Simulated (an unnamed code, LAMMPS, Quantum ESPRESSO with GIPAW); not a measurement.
# Melt-quench, DFT and GIPAW on a model phosphate glass, part 2 of 3

LAMMPS, the unnamed code and Quantum ESPRESSO with GIPAW; PBE.

So far: Making the glass; DFT relaxation.

### 3. Electric field gradients

Nuclei with spin above ½ feel the field gradient, which sets the width and offset of their lines. It is a ground-state property, so one SCF run gives it.

This step: DFT, PBE, plane waves, PAW, scalar-relativistic, field gradients; PAW set soft_1, on the relaxed atoms.

The input, input.yaml:

```yaml
crystal:
  lattice:
    - [8.1801564, 0.02176392, -0.90764349]
    - [0.02176392, 7.14674889, -0.40694276]
    - [-0.90764349, -0.40694276, 7.42131175]
  atoms:
    - { symbol: P, position: [0.70297182, 0.44782148, 0.3062634] }
    - { symbol: P, position: [0.02382275, 1.00067455, 0.69112755] }
[... 14 atom lines left out ...]
    - { symbol: O, position: [0.07407737, 0.18426372, 0.81253502] }
    - { symbol: O, position: [0.06348493, 0.82742624, 0.81699599] }
    - { symbol: O, position: [0.66588362, 0.2395661, 1.22439225] }
    - { symbol: O, position: [0.78505256, 0.47317049, 0.51228395] }
    - { symbol: O, position: [0.82532552, 0.98521984, 0.62251325] }
    - { symbol: O, position: [1.1791244, 0.61575157, 0.05287566] }
  symmetry: { detect: false }
kpoints:
  mp_grid: { grid: [2, 2, 2] }
scf:
  occupations: { method: fixed }
hamiltonian:
  xc: pbe
  pseudopotentials: { kind: paw, frozen_core: stored, paw: { folder: soft_1 } }
output:
  forces: true
  stress: true
  efg: { quadrupole_moments_barn: { Ba: 0.236, O: -0.02558 } }
  write_density: true
  write_potential: true
  elf: true
  volumetric_format: npy
```

Run with:

```console
$ dft run input.yaml --threads 4 --pin off --max-ram 14336MiB --backend cpu --events-out ev --progress --plain --runs-dir out
```

Output:

```text
[... set-up, SCF cycles and energies left out ...]
--- PAW observables at the nuclei: V_zz in 10²¹ V/m², potentials from the cell's mean, atoms counted from 1 ---
  atom   1  P  V_zz =    -2.161670   η = 0.9261   by run symmetry: not_imposed
            electrostatic potential = -1489.746025 V   contact ρ = none
  atom   2  P  V_zz =    -6.242945   η = 0.5758   by run symmetry: not_imposed
            electrostatic potential = -1488.008161 V   contact ρ = none
  atom   3  P  V_zz =    +6.704121   η = 0.2132   by run symmetry: not_imposed
            electrostatic potential = -1488.450581 V   contact ρ = none
  atom   4  P  V_zz =    +7.836467   η = 0.1164   by run symmetry: not_imposed
            electrostatic potential = -1488.712478 V   contact ρ = none
  atom   5  Ba V_zz =   -15.773562   η = 0.3839   by run symmetry: not_imposed   C_q = -90.0111 MHz
            electrostatic potential = -9620.719892 V   contact ρ = none
  atom   6  Ba V_zz =   -16.723966   η = 0.6592   by run symmetry: not_imposed   C_q = -95.4346 MHz
            electrostatic potential = -9620.684680 V   contact ρ = none
  atom   7  Ba V_zz =   +15.730253   η = 0.9255   by run symmetry: not_imposed   C_q = +89.7640 MHz
            electrostatic potential = -9620.112402 V   contact ρ = none
  atom   8  Ba V_zz =   +13.535946   η = 0.9365   by run symmetry: not_imposed   C_q = +77.2423 MHz
            electrostatic potential = -9620.280045 V   contact ρ = none
  atom   9  O  V_zz =    +8.798661   η = 0.2922   by run symmetry: not_imposed   C_q = -5.4422 MHz
            electrostatic potential = -620.399733 V   contact ρ = none
  atom  10  O  V_zz =    +9.177496   η = 0.4315   by run symmetry: not_imposed   C_q = -5.6765 MHz
            electrostatic potential = -620.643295 V   contact ρ = none
  atom  11  O  V_zz =    +8.164674   η = 0.1072   by run symmetry: not_imposed   C_q = -5.0500 MHz
            electrostatic potential = -621.036369 V   contact ρ = none
  atom  12  O  V_zz =    +9.077167   η = 0.1419   by run symmetry: not_imposed   C_q = -5.6144 MHz
            electrostatic potential = -620.721638 V   contact ρ = none
  atom  13  O  V_zz =    +9.093532   η = 0.2800   by run symmetry: not_imposed   C_q = -5.6245 MHz
            electrostatic potential = -620.692189 V   contact ρ = none
  atom  14  O  V_zz =    +8.569172   η = 0.0153   by run symmetry: not_imposed   C_q = -5.3002 MHz
            electrostatic potential = -621.226270 V   contact ρ = none
  atom  15  O  V_zz =    +8.562996   η = 0.2287   by run symmetry: not_imposed   C_q = -5.2964 MHz
            electrostatic potential = -620.387497 V   contact ρ = none
  atom  16  O  V_zz =    +8.882951   η = 0.2373   by run symmetry: not_imposed   C_q = -5.4943 MHz
            electrostatic potential = -620.352999 V   contact ρ = none
  atom  17  O  V_zz =    +8.789280   η = 0.1860   by run symmetry: not_imposed   C_q = -5.4364 MHz
            electrostatic potential = -620.204037 V   contact ρ = none
  atom  18  O  V_zz =   +13.292127   η = 0.5817   by run symmetry: not_imposed   C_q = -8.2215 MHz
            electrostatic potential = -618.785330 V   contact ρ = none
  atom  19  O  V_zz =    +8.462577   η = 0.1225   by run symmetry: not_imposed   C_q = -5.2343 MHz
            electrostatic potential = -621.244327 V   contact ρ = none
  atom  20  O  V_zz =    +8.381301   η = 0.1059   by run symmetry: not_imposed   C_q = -5.1840 MHz
            electrostatic potential = -621.539361 V   contact ρ = none
  atom  21  O  V_zz =   +13.277462   η = 0.4573   by run symmetry: not_imposed   C_q = -8.2124 MHz
            electrostatic potential = -618.834133 V   contact ρ = none
  atom  22  O  V_zz =    +8.732240   η = 0.0830   by run symmetry: not_imposed   C_q = -5.4011 MHz
            electrostatic potential = -620.317667 V   contact ρ = none
--- Band table (eV; the first three rows and the last of 8) ---
[...]
```

It took 11 s on 4 threads of Arm Neoverse V1, shared host; peak memory 1.2 GiB; 42 s of CPU time.

The largest coupling is 95.4 MHz, on Ba6 (Ba[7]).

### 4. Ground state in pw.x

gipaw.x reads the ground state of pw.x, so the SCF is repeated there with files that carry the core reconstruction and a tight threshold.

A patched development version of Quantum ESPRESSO. The PAW files were made with ld1.x from the pslibrary 1.0.0 recipes, with GIPAW reconstruction switched on.

The input, scf.in:

```
&control
  calculation = 'scf'
  prefix = 'x'
  outdir = './tmp/'
  pseudo_dir = './'
/
&system
  ibrav = 0
  nat = 22
  ntyp = 3
  ecutwfc = 50
  ecutrho = 330
  nbnd = 72
  nosym = .true.
/
&electrons
  conv_thr = 1.0d-09
  mixing_beta = 0.7
  electron_maxstep = 100
/
ATOMIC_SPECIES
  P 30.974 P.pbe-n-kjpaw_psl.1.0.0-gipaw.UPF
  Ba 137.327 Ba.pbe-spn-kjpaw_psl.1.0.0-gipaw.UPF
  O 15.999 O.pbe-n-kjpaw_psl.1.0.0-gipaw.UPF
CELL_PARAMETERS angstrom
  8.18015640 0.02176392 -0.90764349
  0.02176392 7.14674889 -0.40694276
  -0.90764349 -0.40694276 7.42131175
ATOMIC_POSITIONS crystal
  P 0.70297182 0.44782148 0.30626340
  P 0.02382275 1.00067455 0.69112755
  P 0.24330779 0.74406067 -0.06945405
  P 0.66095029 0.98261216 0.72221222
  Ba 0.85841430 0.48754788 0.85571828
  Ba 0.68152089 0.88835467 0.23525844
  Ba 0.28654247 0.68317690 0.42871327
  Ba 0.39015971 0.29289789 0.96615133
  O 0.31703450 0.62490102 -0.21450434
  O 0.63789226 0.18593697 0.79948159
  O 0.52629587 0.54709828 0.26557826
  O 0.70462129 0.84602656 0.86809480
  O 0.52608959 0.91660531 0.54971602
  O 0.81156968 0.54517177 1.19517976
  O 0.09257558 0.95924056 0.52100797
  O 0.34988483 -0.08798563 0.03629137
  O 0.07407737 0.18426372 0.81253502
  O 0.06348493 0.82742624 0.81699599
  O 0.66588362 0.23956610 1.22439225
  O 0.78505256 0.47317049 0.51228395
  O 0.82532552 0.98521984 0.62251325
  O 1.17912440 0.61575157 0.05287566
K_POINTS automatic
  2 2 2 1 1 1
```

Run with:

```console
$ mpirun -np 4 pw.x -nk 2 -in scf.in > scf.out
```

Output:

```text
[...]
as large as its charge; the limit is 4.5
     Functions over the limit replaced by smooth ones with the moment of the charge, as mend_augmentation asks: 4
     This moves results (see INPUT_PW). Waves and levels in the save fit builds from 8.0dev_s219 on

     bravais-lattice index     =            0
     lattice parameter (alat)  =      15.5532  a.u.
     unit-cell volume          =    2879.0520 (a.u.)^3
     number of atoms/cell      =           22
     number of atomic types    =            3
     number of electrons       =       144.00
     number of Kohn-Sham states=           72
     kinetic-energy cutoff     =      50.0000  Ry
     charge density cutoff     =     330.0000  Ry
     scf convergence threshold =      1.0E-09
     mixing beta               =       0.7000
     number of iterations used =            8  plain     mixing
     Exchange-correlation= SLA-PW-PBX-PBC
                           (   1   4   3   4   0   0   0)
[...]
P                 5.00    30.97400     P ( 1.00)
     Ba               10.00   137.32700     Ba( 1.00)
     O                 6.00    15.99900     O ( 1.00)

     No symmetry found
[...]
number of k points=     4
[...]
Dense  grid:   291419 G-vectors     FFT dimensions: (  90,  80,  81)

     Smooth grid:   137539 G-vectors     FFT dimensions: (  72,  64,  64)

     Check: negative core charge=   -0.000003

     Initial potential from superposition of free atoms

     starting charge     143.9314, renormalised to     144.0000
     Starting wfcs are   92 randomized atomic wfcs

     Self-consistent Calculation

     iteration #  1     ecut=    50.00 Ry     beta= 0.70
     Davidson diagonalization with overlap
     ethr =  1.00E-02,  avg # of iterations =  2.0

     total energy              =   -2546.36171469 Ry
     estimated scf accuracy    <       8.51625087 Ry

     iteration #  2     ecut=    50.00 Ry     beta= 0.70
     Davidson diagonalization with overlap
     ethr =  5.91E-03,  avg # of iterations =  8.0

     total energy              =   -2551.05476884 Ry
     estimated scf accuracy    <       9.36682587 Ry

     iteration #  3     ecut=    50.00 Ry     beta= 0.70
     Davidson diagonalization with overlap
     ethr =  5.91E-03,  avg # of iterations =  2.0

     total energy              =   -2550.52270914 Ry
     estimated scf accuracy    <       2.51654254 Ry

     iteration #  4     ecut=    50.00 Ry     beta= 0.70
     Davidson diagonalization with overlap
     ethr =  1.75E-03,  avg # of iterations =  5.5

     total energy              =   -2552.39434261 Ry
     estimated scf accuracy    <       0.63122782 Ry

     iteration #  5     ecut=    50.00 Ry     beta= 0.70
     Davidson diagonalization with overlap
     ethr =  4.38E-04,  avg # of iterations =  2.8

     total energy              =   -2552.23043832 Ry
     estimated scf accuracy    <       0.28576587 Ry

     iteration #  6     ecut=    50.00 Ry     beta= 0.70
     Davidson diagonalization with overlap
     ethr =  1.98E-04,  avg # of iterations =  8.8

     total energy              =   -2552.42785290 Ry
     estimated scf accuracy    <       1.01814794 Ry

[...]
total energy              =   -2552.44890779 Ry
[...]
iteration # 28     ecut=    50.00 Ry     beta= 0.70
     Davidson diagonalization with overlap
     ethr =  5.67E-12,  avg # of iterations =  6.2

     total energy              =   -2552.44890778 Ry
     estimated scf accuracy    <       0.00000003 Ry

     iteration # 29     ecut=    50.00 Ry     beta= 0.70
     Davidson diagonalization with overlap
     ethr =  5.67E-12,  avg # of iterations =  5.5

     total energy              =   -2552.44890778 Ry
     estimated scf accuracy    <          5.8E-09 Ry

     iteration # 30     ecut=    50.00 Ry     beta= 0.70
     Davidson diagonalization with overlap
     ethr =  4.05E-12,  avg # of iterations =  5.0

     End of self-consistent calculation
     [one-electron energies left out]

!    total energy              =   -2552.44890779 Ry
     total all-electron energy =    -69931.331011 Ry
     estimated scf accuracy    <          3.8E-10 Ry

     The total energy is the sum of the following terms:
     one-electron contribution =    -428.58379662 Ry
     hartree contribution      =     291.33932542 Ry
     xc contribution           =    -205.27481255 Ry
     ewald contribution        =    -408.08357910 Ry
     one-center paw contrib.   =   -1801.84604494 Ry

     convergence has been achieved in  30 iterations
[...]
JOB DONE.
```

### 5. Magnetic response

A weak, long-wave magnetic field induces currents, and the field that they make at each nucleus is its shielding.

The input, nmr.in:

```
&inputgipaw
  job = 'nmr'
  prefix = 'x'
  tmp_dir = './tmp/'
  restart_mode = 'from_scratch'
  verbosity = 'low'
  q_gipaw = 0.01
  spline_ps = .true.
  conv_threshold = 1.0d-12
  use_nmr_macroscopic_shape = .false.
  pawproj(1) = .true.
  pawproj(2) = .true.
  pawproj(3) = .true.
/
```

Run with:

```console
$ mpirun -np 4 gipaw.x -in nmr.in > nmr.out
```

Output:

```text
[banner, memory and clock lines left out]
[a note of our patched build left out]

     Parallelizing q-star over 1 images

     IMPORTANT: XC functional enforced from input :
     Exchange-correlation= PBE
                           (   1   4   3   4   0   0   0)
     Any further DFT definition will be discarded
     Please, verify this is what you really want

     In Ba.pbe-spn-kjpaw_psl.1.0.0-gipaw.UPF the largest augmentation function (projectors 4 and 5, L = 2) is 15.9 times
     as large as its charge; the limit is 4.5
     Functions over the limit replaced by smooth ones with the moment of the charge, as in the saved run: 4

     Check: negative core charge=   -0.000003
[...]
projs nearly linearly dependent: l=0  n1,n2= 1, 2  s=  0.99046270
[...]
alpha_pv=     51.4070 eV

     spline_ps is .false., expect some extrapolation errors

     q-space interpolation up to    60.00 Rydberg

     GIPAW job: nmr
     NMR macroscopic correction: no
[...]
Computing the magnetic susceptibility     isolve=0    ethr=  0.1000E-11
     Starting from scratch
     k-point #    1 of     4      pool #  1
[...]
End of magnetic susceptibility calculation

     f-sum rule (1st term):
          -149.6118          0.0041         -0.0192
             0.0044       -149.5459         -0.0127
            -0.0204         -0.0145       -149.5464

     f-sum rule (2nd term):
            -1.3862         -0.0029          0.0073
            -0.0027         -1.3895          0.0042
             0.0070          0.0039         -1.3848

     f-sum rule (should be  -151.0154):
          -150.9979          0.0013         -0.0120
             0.0018       -150.9354         -0.0085
            -0.0134         -0.0106       -150.9312

[... susceptibilities left out ...]
     Contributions to the NMR chemical shifts: -------------------------------

     Macroscopic shape contribution in ppm:                    0.00
             0.0000          0.0000          0.0000
             0.0000          0.0000          0.0000
             0.0000          0.0000          0.0000

     Core contribution in ppm:

     Atom  1  P   pos: (  0.666091  0.375576  0.176491)  core sigma:         908.79
     Atom  2  P   pos: ( -0.049894  0.834814  0.571083)  core sigma:         908.79
     Atom  3  P   pos: (  0.251450  0.650173 -0.126248)  core sigma:         908.79
     Atom  4  P   pos: (  0.579870  0.819277  0.529743)  core sigma:         908.79
     Atom  5  Ba  pos: (  0.760096  0.383316  0.652826)  core sigma:        6129.78
     Atom  6  Ba  pos: (  0.653767  0.761561  0.093050)  core sigma:        6129.78
     Atom  7  Ba  pos: (  0.239322  0.572788  0.321191)  core sigma:        6129.78
     Atom  8  Ba  pos: (  0.282006  0.207595  0.813667)  core sigma:        6129.78
     Atom  9  O   pos: (  0.340408  0.554069 -0.259278)  core sigma:         271.07
     Atom 10  O   pos: (  0.546324  0.123613  0.641350)  core sigma:         271.07
     Atom 11  O   pos: (  0.495243  0.463326  0.154381)  core sigma:         271.07
     Atom 12  O   pos: (  0.606825  0.693577  0.663222)  core sigma:         271.07
     Atom 13  O   pos: (  0.464680  0.770133  0.392340)  core sigma:         271.07
[...]
Atom 22  O   pos: (  1.167725  0.535184 -0.112801)  core sigma:         271.07

     Bare contribution in ppm:

     Atom  1  P   pos: (  0.666091  0.375576  0.176491)  bare sigma:         -40.52
[...]
Atom  2  P   pos: ( -0.049894  0.834814  0.571083)  bare sigma:         -39.16
[...]
Atom  3  P   pos: (  0.251450  0.650173 -0.126248)  bare sigma:         -40.37
[...]
Atom  4  P   pos: (  0.579870  0.819277  0.529743)  bare sigma:         -39.29
[...]
Atom  5  Ba  pos: (  0.760096  0.383316  0.652826)  bare sigma:         105.47
[...]
Atom 11  O   pos: (  0.495243  0.463326  0.154381)  para_lq sigma:        -208.65
[...]
Atom 12  O   pos: (  0.606825  0.693577  0.663222)  para_lq sigma:        -208.44
[...]
Atom 13  O   pos: (  0.464680  0.770133  0.392340)  para_lq sigma:        -207.40
[...]
Atom 22  O   pos: (  1.167725  0.535184 -0.112801)  para_lq sigma:        -207.06
[...]
Total NMR chemical shifts in ppm: ---------------------------------------
     (adopting the Simpson convention for anisotropy and asymmetry)-----------

     Atom  1  P   pos: (  0.666091  0.375576  0.176491)  Total sigma:         285.31
[...]
P       1    anisotropy:     67.96    eta:    0.6763
[...]
Atom  2  P   pos: ( -0.049894  0.834814  0.571083)  Total sigma:         300.66
[...]
P       2    anisotropy:    193.75    eta:    0.5313
[...]
Atom  3  P   pos: (  0.251450  0.650173 -0.126248)  Total sigma:         280.98
[...]
P       3    anisotropy:   -147.30    eta:    0.3574
[...]
Atom  4  P   pos: (  0.579870  0.819277  0.529743)  Total sigma:         288.99
[...]
P       4    anisotropy:   -164.82    eta:    0.2330
[...]
Atom  5  Ba  pos: (  0.760096  0.383316  0.652826)  Total sigma:        5200.50
[...]
Ba      5    anisotropy:    280.63    eta:    0.4102
[...]
Atom  6  Ba  pos: (  0.653767  0.761561  0.093050)  Total sigma:        5192.05
[...]
Ba      6    anisotropy:    433.43    eta:    0.4991
[...]
Atom  7  Ba  pos: (  0.239322  0.572788  0.321191)  Total sigma:        5279.96
[...]
Ba      7    anisotropy:    319.07    eta:    0.2899
[...]
Atom  8  Ba  pos: (  0.282006  0.207595  0.813667)  Total sigma:        5135.31
[...]
Ba      8    anisotropy:    269.81    eta:    0.6201
[...]
Atom  9  O   pos: (  0.340408  0.554069 -0.259278)  Total sigma:          88.66
[...]
O       9    anisotropy:     81.73    eta:    0.4081
[...]
Atom 10  O   pos: (  0.546324  0.123613  0.641350)  Total sigma:          92.01
[...]
O      10    anisotropy:    -98.31    eta:    0.5437
[...]
Atom 11  O   pos: (  0.495243  0.463326  0.154381)  Total sigma:          50.69
[...]
O      11    anisotropy:    -69.23    eta:    0.7677
[...]
Atom 12  O   pos: (  0.606825  0.693577  0.663222)  Total sigma:         103.84
[...]
O      12    anisotropy:     67.40    eta:    0.7019
[...]
Atom 13  O   pos: (  0.464680  0.770133  0.392340)  Total sigma:          93.67
[...]
O      13    anisotropy:    132.71    eta:    0.2478
[...]
Atom 14  O   pos: (  0.676254  0.416445  0.961235)  Total sigma:          58.16
[...]
O      14    anisotropy:    110.66    eta:    0.6628
[...]
Atom 15  O   pos: (  0.037091  0.807428  0.412153)  Total sigma:         120.98
[...]
O      15    anisotropy:    110.61    eta:    0.3211
[...]
Atom 16  O   pos: (  0.343515 -0.077270 -0.001511)  Total sigma:         108.66
[...]
O      16    anisotropy:     70.09    eta:    0.6346
[...]
Atom 17  O   pos: ( -0.015493  0.120024  0.715380)  Total sigma:         106.70
[...]
O      17    anisotropy:    -64.72    eta:    0.8993
[...]
Atom 18  O   pos: ( -0.024812  0.678257  0.688770)  Total sigma:         103.66
[...]
O      18    anisotropy:     84.13    eta:    0.2321
[...]
Atom 19  O   pos: (  0.527428  0.149246  1.018752)  Total sigma:          53.68
[...]
O      19    anisotropy:    132.64    eta:    0.4070
[...]
Atom 20  O   pos: (  0.725018  0.387618  0.351954)  Total sigma:          92.03
[...]
O      20    anisotropy:    212.92    eta:    0.1702
[...]
Atom 21  O   pos: (  0.754243  0.826906  0.421588)  Total sigma:         113.50
[...]
O      21    anisotropy:     87.09    eta:    0.0335
[...]
Atom 22  O   pos: (  1.167725  0.535184 -0.112801)  Total sigma:          95.15
[...]
O      22    anisotropy:    -47.80    eta:    0.4242
[...]
```

This build of gipaw.x prints that it isn't audited and that its numbers are no references by themselves.

The f-sum rule, a check on cutoff and mesh, is missed by at most 0.084 electrons on its diagonal, or 0.004 an atom.

[end of part 2 of 3]

[Banner, clock, file and message-heading lines were taken out of the pw.x and gipaw.x logs.]

[Logs are printed without paths, hosts, clocks, repeated set-up lines and the standing remarks that a program may print on its own settings, such as how far it seeks lower states.]

[Hosts, paths, dates, database ids (printed as entryN), source tags and the programs' standing remarks are cut or masked in the printed files.]

[Where a shifted k mesh is named, it is that of the shielding runs; field gradients and relaxations by the unnamed code can have run on the unshifted mesh.]

[This study's Quantum ESPRESSO runs used a patched development version (8.0dev).]
